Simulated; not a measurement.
# Simulated STM of Al(110)-(1x2)-In, longbridge site

Aim: Tersoff-Hamann images and vacuum spectra of Al(110)-(1x2)-In, longbridge site.

Program: an electronic-structure code. Level of theory: plane-wave DFT, PBEsol, built-in PAW, in the first sound run; inputs show where later runs differ. Results are calculated unless marked as measured.

## 1. Starting point

The cell holds 11 atoms: 10 Al and 1 In. Cell: a = 8.100 Å, b = 2.864 Å, c = 24.486 Å, α = 90.0°, β = 90.0°, γ = 90.0°. Vacuum lies along c.

## 2. Relaxing the slab

The structure is relaxed first, because levels and dipoles at a surface follow the positions of the outer atoms.

The input, input.yaml:

```yaml
crystal:
  lattice:
    - [8.1, 0.0, 0.0]
    - [0.0, 2.8637824638, 0.0]
    - [0.0, 0.0, 24.486243693]
  atoms:
    - { symbol: Al, position: [0.0, 0.0, 0.3471336848] }
    - { symbol: Al, position: [0.5, 0.0, 0.3471336848] }
    - { symbol: Al, position: [0.25, 0.5, 0.4056110589] }
    - { symbol: Al, position: [0.75, 0.5, 0.4056110589] }
    - { symbol: Al, position: [0.0, 0.0, 0.4640884329] }
    - { symbol: Al, position: [0.5, 0.0, 0.4640884329] }
    - { symbol: Al, position: [0.25, 0.5, 0.522565807] }
    - { symbol: Al, position: [0.75, 0.5, 0.522565807] }
    - { symbol: Al, position: [0.0, 0.0, 0.5810431811] }
    - { symbol: Al, position: [0.5, 0.0, 0.5810431811] }
    - { symbol: In, position: [0.25, 0.0, 0.6528663152] }
kpoints:
  mp_grid: { grid: [4, 10, 1] }
hamiltonian:
  xc: pbesol
scf:
  occupations: { method: fermi_dirac, width: 0.1 }
  convergence: { dr2_threshold: 1.0e-08 }
efield:
  axis: 3
  dipole_correction: true
  ramp_position: 0.97
  ramp_width: 0.06
relax:
  f_tol: 0.015
  max_steps: 90
  constraints: [{ sites: [0, 1, 2, 3] }]
output:
  write_potential: true
  write_density: true
  volumetric_format: npy
```

Command:

```
$ dft run input.yaml --threads 2 --pin off --max-ram 3072MiB --backend cpu --events-out ev --progress --plain --runs-dir out
```

Numbers of over 12 decimals in the logs are rounded to 6 here.

What it wrote:

```text
Engine: dft, aarch64-unknown-linux-gnu
Pseudopotentials: kind: paw
Pseudopotential: Al, paw, valence charge 3, recommended cutoff 420 eV (normal), Al.paw
Pseudopotential: In, paw, valence charge 13, recommended cutoff 420 eV (normal), In.paw
Functional definition: PBEsol
  exchange = pbesol_x
  correlation = pbesol_c
Crystal: 11 atoms, lattice volume = 567.999 Å³
Basis set: ecut = 420 eV, 11143 PW (Γ), exchange–correlation on 120×40×360 points (8 copies of the dense FFT grid, shifted against one another)
Bands: 33, of which v1, the nominal top of the filled ones, is band 22 counted from 1 (21 counted from 0)
Symmetry: 4 space group operations
Space group: Pmm2 (ITA 25), of the structure as read, at distance tolerance 8.3e-5 Å
k-points: 18 of 40
Non-local potential: Al, projectors of the file, l = 0: 2, l = 1: 2, l = 2: 1
Non-local potential: In, projectors of the file, l = 0: 2, l = 1: 2, l = 2: 2, l = 3: 2
PAW form: soft (Blöchl's): semilocal exchange-correlation on the pseudo side does not see the compensation charge
PAW frozen core: Al, regenerated for the run's functional, and the local potential with it (the file was generated under x = pbe(κ = 0.804, μ = 0.219515), c = pbe(β = 0.066725))
PAW frozen core: In, regenerated for the run's functional, and the local potential with it (the file was generated under x = pbe(κ = 0.804, μ = 0.219515), c = pbe(β = 0.066725))
PAW one-centre angular grid: Al, 110 points (default); XC on 64 Gauss nodes
PAW one-centre angular grid: In, 590 points (default); XC on 64 Gauss nodes
Initial density: superposition of atomic densities (neutral atoms: chi_scale 0, normalization atom), corrected by the library's trained network
Initial wavefunctions: pseudopotential atomic-orbital guess
Functional: x = pbesol(κ = 0.804, μ = 0.123457), c = pbesol(β = 0.046)
SCF iter   1: F=—  HF=-10767.528054 eV  |F-HF|=—  |Δ(HF+E_count)|=         —  Δρ=1.62e-3  dr2=1.17e-1  ethr=1.77e-3  p=0.013 e·Å  D=4.10e-3 V/Å  ΔV_dip=-0.10 eV  dr2_dipole=2.09e-2  V_vac-E_F(+/−)=3.96/4.06 eV  ⟨swp⟩=12.7  Hψ=4072  notcnv=0
efield: sawtooth ramp at fractional position 0.9700 (set: `efield.ramp_position`, or a place that a band, a saddle search or an elastic batch's reference lends), width 0.0600; the density the first Hamiltonian is built on has a dipole p = 0.013 e·Å; the dipole correction subtracts the counter field D = 4.10e-3 V/Å, which shifts the + side's vacuum level by -0.10 eV against the − side's; the planar-averaged density in the ramp window peaks in size at 1.2e-5 e/Å³
preconditioner: auto → LDOS  [metal: Δε(μ)=0.017 eV  Ē_g=8.574 eV  σ=0.100 eV  W_gap=0.04  n_scr=52 (ndim 8)  ℏωp=10.2 eV  f_vac=0.543  D(μ)=5.54/eV (n_scr^D=28)  β→1.0]
SCF iter   2: F=—  HF=-10767.519780 eV  |F-HF|=—  |Δ(HF+E_count)|=   8.27e-3  Δρ=7.43e-4  dr2=5.99e-3  ethr=2.72e-4  p=0.014 e·Å  D=4.36e-3 V/Å  ΔV_dip=-0.11 eV  dr2_dipole=1.25e-3  V_vac-E_F(+/−)=4.01/4.12 eV  ⟨swp⟩=3.1  Hψ=1120  notcnv=0  defer=8
SCF iter   3: F=—  HF=-10767.519806 eV  |F-HF|=—  |Δ(HF+E_count)|=   2.60e-5  Δρ=4.66e-4  dr2=1.23e-3  ethr=1.39e-5  p=0.014 e·Å  D=4.35e-3 V/Å  ΔV_dip=-0.11 eV  dr2_dipole=5.17e-6  V_vac-E_F(+/−)=4.02/4.13 eV  ⟨swp⟩=2.0  Hψ=1022  notcnv=0  defer=8
SCF iter   4: F=—  HF=-10767.519395 eV  |F-HF|=—  |Δ(HF+E_count)|=   4.11e-4  Δρ=1.02e-4  dr2=1.27e-4  ethr=2.86e-6  p=0.013 e·Å  D=4.22e-3 V/Å  ΔV_dip=-0.10 eV  dr2_dipole=3.06e-5  V_vac-E_F(+/−)=4.03/4.13 eV  ⟨swp⟩=2.4  Hψ=1027  notcnv=0  defer=8
SCF iter   5: F=—  HF=-10767.519377 eV  |F-HF|=—  |Δ(HF+E_count)|=   1.72e-5  Δρ=1.62e-5  dr2=4.34e-6  ethr=2.95e-7  p=0.013 e·Å  D=4.18e-3 V/Å  ΔV_dip=-0.10 eV  dr2_dipole=7.50e-7  V_vac-E_F(+/−)=4.03/4.13 eV  ⟨swp⟩=2.2  Hψ=1020  notcnv=0  defer=8
SCF iter   6: F=—  HF=-10767.519452 eV  |F-HF|=—  |Δ(HF+E_count)|=   7.48e-5  Δρ=4.93e-6  dr2=2.79e-7  ethr=1.01e-8  p=0.013 e·Å  D=4.16e-3 V/Å  ΔV_dip=-0.10 eV  dr2_dipole=2.49e-10  V_vac-E_F(+/−)=4.03/4.13 eV  ⟨swp⟩=2.8  Hψ=1064  notcnv=0  defer=8
SCF iter   7: F=—  HF=-10767.519452 eV  |F-HF|=—  |Δ(HF+E_count)|=   1.66e-7  Δρ=1.47e-6  dr2=2.53e-8  ethr=6.50e-10  p=0.013 e·Å  D=4.15e-3 V/Å  ΔV_dip=-0.10 eV  dr2_dipole=4.96e-10  V_vac-E_F(+/−)=4.03/4.13 eV  ⟨swp⟩=2.1  Hψ=1001  notcnv=0  defer=8
SCF iter   8: F=-10767.519452 eV  HF=-10767.519452 eV  |F-HF|=2.72e-9  |Δ(HF+E_count)|=   2.60e-8  Δρ=7.51e-7  dr2=7.32e-9  ethr=2.33e-11  p=0.013 e·Å  D=4.15e-3 V/Å  ΔV_dip=-0.10 eV  dr2_dipole=5.93e-11  V_vac-E_F(+/−)=4.03/4.13 eV  ⟨swp⟩=9.9  Hψ=4148  notcnv=0
SCF 1 converged in 8 iterations: F = -10767.519452 eV  dr2 = 7.32e-9
  greatest PAW one-centre occupation: 0.981 electrons in one spin orbital (limit 2), on the In atom at site 10 (counted from 0), in its partial waves of l = 2
relax step   1: F+E_penalty+E_count = -10767.51945234 eV  Δ(F+E_penalty+E_count) = +0.000e0 eV  max|allowed force component| = 6.368e-1 eV/Å  Δτ_max = 0.0000 Å  (8 SCF iters, accepted)
Initial density: handed on by an earlier stage of this run
Initial wavefunctions: those handed on with the density
iter 1 solved again at ethr=6.59e-4 eV; its pass at ethr=3.10e-3 eV (dr2=2.83e-1 eV) is discarded
SCF iter   1: F=—  HF=-10767.662185 eV  |F-HF|=—  |Δ(HF+E_count)|=         —  Δρ=2.67e-3  dr2=2.86e-1  ethr=6.59e-4  p=0.013 e·Å  D=4.15e-3 V/Å  ΔV_dip=-0.10 eV  dr2_dipole=2.15e-2  V_vac-E_F(+/−)=4.01/4.11 eV  ⟨swp⟩=1.3  Hψ=2618  notcnv=0  defer=7
efield: sawtooth ramp at fractional position 0.9700 (set: `efield.ramp_position`, or a place that a band, a saddle search or an elastic batch's reference lends), width 0.0600; the density the first Hamiltonian is built on has a dipole p = 0.013 e·Å; the dipole correction subtracts the counter field D = 4.15e-3 V/Å, which shifts the + side's vacuum level by -0.10 eV against the − side's; the planar-averaged density in the ramp window peaks in size at 1.3e-7 e/Å³
preconditioner: auto → LDOS  [metal: Δε(μ)=0.043 eV  Ē_g=8.536 eV  σ=0.100 eV  W_gap=0.11  n_scr=52 (ndim 8)  ℏωp=10.2 eV  f_vac=0.542  D(μ)=5.58/eV (n_scr^D=28)  β→1.0]
SCF iter   2: F=—  HF=-10767.628301 eV  |F-HF|=—  |Δ(HF+E_count)|=   3.39e-2  Δρ=1.75e-3  dr2=4.60e-2  ethr=6.59e-4  p=0.019 e·Å  D=6.07e-3 V/Å  ΔV_dip=-0.15 eV  dr2_dipole=4.10e-3  V_vac-E_F(+/−)=3.96/4.10 eV  ⟨swp⟩=3.5  Hψ=1194  notcnv=0  defer=6
SCF iter   3: F=—  HF=-10767.621522 eV  |F-HF|=—  |Δ(HF+E_count)|=   6.78e-3  Δρ=6.17e-4  dr2=6.32e-3  ethr=1.07e-4  p=0.023 e·Å  D=7.21e-3 V/Å  ΔV_dip=-0.18 eV  dr2_dipole=1.17e-4  V_vac-E_F(+/−)=3.93/4.11 eV  ⟨swp⟩=2.3  Hψ=1139  notcnv=0  defer=6
[...]
SCF iter   6: F=—  HF=-10767.630734 eV  |F-HF|=—  |Δ(HF+E_count)|=   2.03e-5  Δρ=2.49e-6  dr2=6.93e-8  ethr=1.51e-9  p=0.022 e·Å  D=6.86e-3 V/Å  ΔV_dip=-0.17 eV  dr2_dipole=1.48e-8  V_vac-E_F(+/−)=3.95/4.12 eV  ⟨swp⟩=2.2  Hψ=1054  notcnv=0  defer=7
SCF iter   7: F=-10767.630734 eV  HF=-10767.630734 eV  |F-HF|=1.26e-8  |Δ(HF+E_count)|=   6.84e-8  Δρ=6.05e-7  dr2=3.23e-9  ethr=2.33e-11  p=0.022 e·Å  D=6.86e-3 V/Å  ΔV_dip=-0.17 eV  dr2_dipole=5.17e-10  V_vac-E_F(+/−)=3.95/4.12 eV  ⟨swp⟩=10.4  Hψ=4215  notcnv=0
SCF 3 converged in 7 iterations: F = -10767.630734 eV  dr2 = 3.23e-9
relax step   3: F+E_penalty+E_count = -10767.63073421 eV  Δ(F+E_penalty+E_count) = -1.055e-2 eV  max|allowed force component| = 3.581e-2 eV/Å  Δτ_max = 0.0294 Å  (7 SCF iters, accepted)
[...]
relax step   4: F+E_penalty+E_count = -10767.63208497 eV  Δ(F+E_penalty+E_count) = -1.351e-3 eV  max|allowed force component| = 1.277e-2 eV/Å  Δτ_max = 0.0237 Å  (7 SCF iters, accepted)
SCF iter   1: F=—  HF=-10767.632826 eV  |F-HF|=—  |Δ(HF+E_count)|=         —  Δρ=3.51e-4  dr2=2.00e-3  ethr=2.45e-5  p=0.021 e·Å  D=6.60e-3 V/Å  ΔV_dip=-0.16 eV  dr2_dipole=4.45e-5  V_vac-E_F(+/−)=3.95/4.11 eV  ⟨swp⟩=3.9  Hψ=1865  notcnv=0  defer=8
efield: sawtooth ramp at fractional position 0.9700 (set: `efield.ramp_position`, or a place that a band, a saddle search or an elastic batch's reference lends), width 0.0600; the density the first Hamiltonian is built on has a dipole p = 0.021 e·Å; the dipole correction subtracts the counter field D = 6.60e-3 V/Å, which shifts the + side's vacuum level by -0.16 eV against the − side's; the planar-averaged density in the ramp window peaks in size at 2.1e-7 e/Å³
preconditioner: auto → LDOS  [metal: Δε(μ)=0.014 eV  Ē_g=8.560 eV  σ=0.100 eV  W_gap=0.03  n_scr=52 (ndim 8)  ℏωp=10.2 eV  f_vac=0.543  D(μ)=5.39/eV (n_scr^D=28)  β→1.0]
SCF iter   2: F=—  HF=-10767.632497 eV  |F-HF|=—  |Δ(HF+E_count)|=   3.28e-4  Δρ=8.82e-5  dr2=1.10e-4  ethr=4.65e-6  p=0.020 e·Å  D=6.39e-3 V/Å  ΔV_dip=-0.16 eV  dr2_dipole=1.41e-7  V_vac-E_F(+/−)=3.95/4.11 eV  ⟨swp⟩=2.5  Hψ=1010  notcnv=0  defer=8
SCF iter   3: F=—  HF=-10767.632499 eV  |F-HF|=—  |Δ(HF+E_count)|=   2.11e-6  Δρ=2.78e-5  dr2=1.66e-5  ethr=2.57e-7  p=0.020 e·Å  D=6.37e-3 V/Å  ΔV_dip=-0.16 eV  dr2_dipole=1.93e-7  V_vac-E_F(+/−)=3.95/4.10 eV  ⟨swp⟩=2.3  Hψ=995  notcnv=0  defer=8
SCF iter   4: F=—  HF=-10767.632540 eV  |F-HF|=—  |Δ(HF+E_count)|=   4.08e-5  Δρ=9.38e-6  dr2=1.07e-6  ethr=3.87e-8  p=0.020 e·Å  D=6.37e-3 V/Å  ΔV_dip=-0.16 eV  dr2_dipole=2.79e-8  V_vac-E_F(+/−)=3.95/4.10 eV  ⟨swp⟩=2.1  Hψ=995  notcnv=0  defer=8
SCF iter   5: F=—  HF=-10767.632564 eV  |F-HF|=—  |Δ(HF+E_count)|=   2.35e-5  Δρ=4.67e-6  dr2=2.73e-7  ethr=2.50e-9  p=0.020 e·Å  D=6.37e-3 V/Å  ΔV_dip=-0.16 eV  dr2_dipole=1.91e-8  V_vac-E_F(+/−)=3.95/4.10 eV  ⟨swp⟩=2.0  Hψ=1030  notcnv=0  defer=8
SCF iter   6: F=—  HF=-10767.632564 eV  |F-HF|=—  |Δ(HF+E_count)|=   7.15e-9  Δρ=7.84e-7  dr2=1.04e-8  ethr=6.35e-10  p=0.020 e·Å  D=6.37e-3 V/Å  ΔV_dip=-0.16 eV  dr2_dipole=1.71e-9  V_vac-E_F(+/−)=3.95/4.10 eV  ⟨swp⟩=2.2  Hψ=985  notcnv=0  defer=8
SCF iter   7: F=-10767.632564 eV  HF=-10767.632564 eV  |F-HF|=1.16e-9  |Δ(HF+E_count)|=   1.44e-8  Δρ=2.64e-7  dr2=8.18e-10  ethr=2.33e-11  p=0.020 e·Å  D=6.37e-3 V/Å  ΔV_dip=-0.16 eV  dr2_dipole=8.24e-11  V_vac-E_F(+/−)=3.95/4.10 eV  ⟨swp⟩=9.6  Hψ=3874  notcnv=0
SCF 5 converged in 7 iterations: F = -10767.632564 eV  dr2 = 8.18e-10
relax step   5: F+E_penalty+E_count = -10767.63256365 eV  Δ(F+E_penalty+E_count) = -4.787e-4 eV  max|allowed force component| = 1.168e-2 eV/Å  Δτ_max = 0.0265 Å  (7 SCF iters, accepted)
NSCF: frozen V_eff on 18 k-points
the search or the solves at the SCF's close seem to have found levels that the self-consistency loop had missed (the run counts 1). By its estimate they hold under 1e-12 electrons; where the run keeps them, the occupations were computed again with them
WARN: The output density's exchange-correlation potential varies sharply where the density is thin. Do not read a vacuum level from v_tot or v_xc, or from such a field of the output density. On a cell that repeats whose density bears no net charge and no dipole along the vacuum's axis use v_es (v_loc + v_h of the components); under efield.dipole_correction with no amplitude use v_es + v_field, which holds any externa [...]
SCF converged after 7 iterations
Free energy (F): -10767.632564 eV
Harris-Foulkes:  -10767.632564 eV  (|F-HF|=1.16e-9)
Internal energy: -10767.452507 eV  (E = F + TS)
E sigma→0 (E₀):  -10767.542535 eV
Entropy (-TS):   -0.180057 eV (-16.369 meV/atom)
Fermi energy:    0.128866 eV
Dipole field:    D = 0.006378 V/Å  (p = 0.020021 e·Å, saw-weighted, corrected)
Work function:   Φ+ = 3.9480 eV   Φ− = 4.1042 eV
Levels:          The Fermi level and band energies are counted from a zero that moves with the ramp; work functions are not
--- Per-component energies (eV) ---
  E_band       = -273.232909
  E_kinetic    = 458.461601
  E_local      = -12932.599195  (includes V_loc(G=0)·N_el)
  E_nonlocal   = 472.712727
  E_hartree    = 6222.371558
  E_xc         = -600.523844
  E_vxc        = -382.023517  (∫ρ·V_xc dr)
  E_paw        = -8628.019330  (= ΣΔE_a)
  E_vpaw       = -334.389081  (= ΣTr[D̂ρ^β])
  E_aug_tail   = 0.000001  (compensation charges beyond the density's cutoff)
  E_efield     = 0.000064  (sawtooth field / dipole correction)
  E_vefield    = -0.137976  (∫n·V_field dr)
  E_ewald      = 4239.716619
  E_core_change = 0.427293  (= ΣΔE_core)
  E_smearing   = -0.180057  (= −TS)
  E_closure    = 0.000000  (closes the sum)
  Σ components = -10767.632564   (vs F -10767.632564, Δ=0.00e0)
--- Forces (eV/Å), atoms counted from 1 ---
  atom   1  Al     0.02143817     0.00000000     0.21683463
  atom   2  Al    -0.02143817     0.00000000     0.21683463
  atom   3  Al     0.00000000    -0.00000000    -0.21699549
  atom   4  Al     0.00000000    -0.00000000    -0.21908613
  atom   5  Al    -0.00067625    -0.00000000     0.00277096
  atom   6  Al     0.00067625     0.00000000     0.00277096
  atom   7  Al     0.00000000    -0.00000000    -0.00546141
  atom   8  Al     0.00000000     0.00000000     0.01168178
  atom   9  Al    -0.00718423    -0.00000000    -0.00237834
  atom  10  Al     0.00718423     0.00000000    -0.00237834
  atom  11  In     0.00000000    -0.00000000    -0.00459704
  max |Σ_I F_I| component: 3.79e-6 eV/Å
--- Band table (eV; the first three rows and the last of 18) ---
  k-point 0: bands = [... 18 lower, -0.9618, -0.7800, -0.4752, -0.2884, 0.1400, 0.7182, 1.6900, 2.1221, ... 7 higher]
  k-point 1: bands = [... 18 lower, -0.7937, -0.6143, -0.3127, -0.1072, 0.3110, 0.8827, 1.8522, 2.2875, ... 7 higher]
  k-point 2: bands = [... 18 lower, -0.3835, -0.1199, 0.1114, 0.4017, 0.7971, 0.9634, 1.3081, 2.1959, ... 7 higher]
  k-point 17: bands = [... 18 lower, -1.1920, -1.0092, -0.9326, -0.2424, -0.1129, -0.0986, 0.1914, 0.7144, ... 7 higher]
--- Relaxed structure (5 steps of the walk, 5 accepted, 0 SCFs on fresh bases) ---
  F+E_penalty+E_count = -10767.63256365 eV   max|allowed force component| = 1.168e-2 eV/Å
  atoms:
    - { symbol: Al, position: [0.0, 0.0, 0.347134] }
    - { symbol: Al, position: [0.5, 0.0, 0.347134] }
    - { symbol: Al, position: [0.25, 0.500000, 0.4056110589] }
    - { symbol: Al, position: [0.75, 0.500000, 0.4056110589] }
    - { symbol: Al, position: [0.00478783, -2.7971153311449615e-19, 0.463499] }
    - { symbol: Al, position: [0.495212, -2.797115331145004e-19, 0.463499] }
    - { symbol: Al, position: [0.25, 0.500000, 0.525870] }
    - { symbol: Al, position: [0.75, 0.500000, 0.520278] }
    - { symbol: Al, position: [-0.017583, -1.418618727568414e-18, 0.578054] }
    - { symbol: Al, position: [0.517583, -1.418618727568423e-18, 0.578054] }
    - { symbol: In, position: [0.25, -2.6396905595313957e-19, 0.652310] }
```

It took 2.2 min on 2 threads of Arm Neoverse N1, shared host; peak memory 0.77 GiB.

The steps of the relaxation:

```
step  energy less that of the first step (eV)  largest force component (eV/Å)
   1                                   0.0000                          0.6368
   2                                  -0.1007                          0.1954
   3                                  -0.1113                          0.0358
   4                                  -0.1126                          0.0128
   5                                  -0.1131                          0.0117
```

The run keeps the 4 symmetry operations that it works with, so distortions that break them were not tested.

The atoms that moved most (Å):

```
atom      dx     dy      dz  length
Al10   0.142  0.000  -0.073   0.160
 Al9  -0.142  0.000  -0.073   0.160
 Al7   0.000  0.000   0.081   0.081
 Al8   0.000  0.000  -0.056   0.056
 Al5   0.039  0.000  -0.014   0.041
 Al6  -0.039  0.000  -0.014   0.041
In11   0.000  0.000  -0.014   0.014
```

Numbers from this step:

| Item | Value |
| --- | --- |
| energy at zero smearing | -10767.5425 eV |
| work function, upper face | 3.948 eV |
| work function, lower face | 4.104 eV |
| dipole along the normal | 0.02002 e·Å |
| step between the vacuum levels | -0.1562 eV |

The relaxation took 5 steps and lowered the energy by 0.11 eV; the largest force on the free atoms ends at 0.012 eV/Å.

The work function of the upper face is 3.95 eV.

[end of part 1 of 3]

[Logs are printed without paths, hosts, clocks, repeated set-up lines and the standing remarks that a program may print on its own settings, such as how far it seeks lower states.]

[Hosts, paths, dates, database ids (printed as entryN), source tags and the programs' standing remarks are cut or masked in the printed files.]
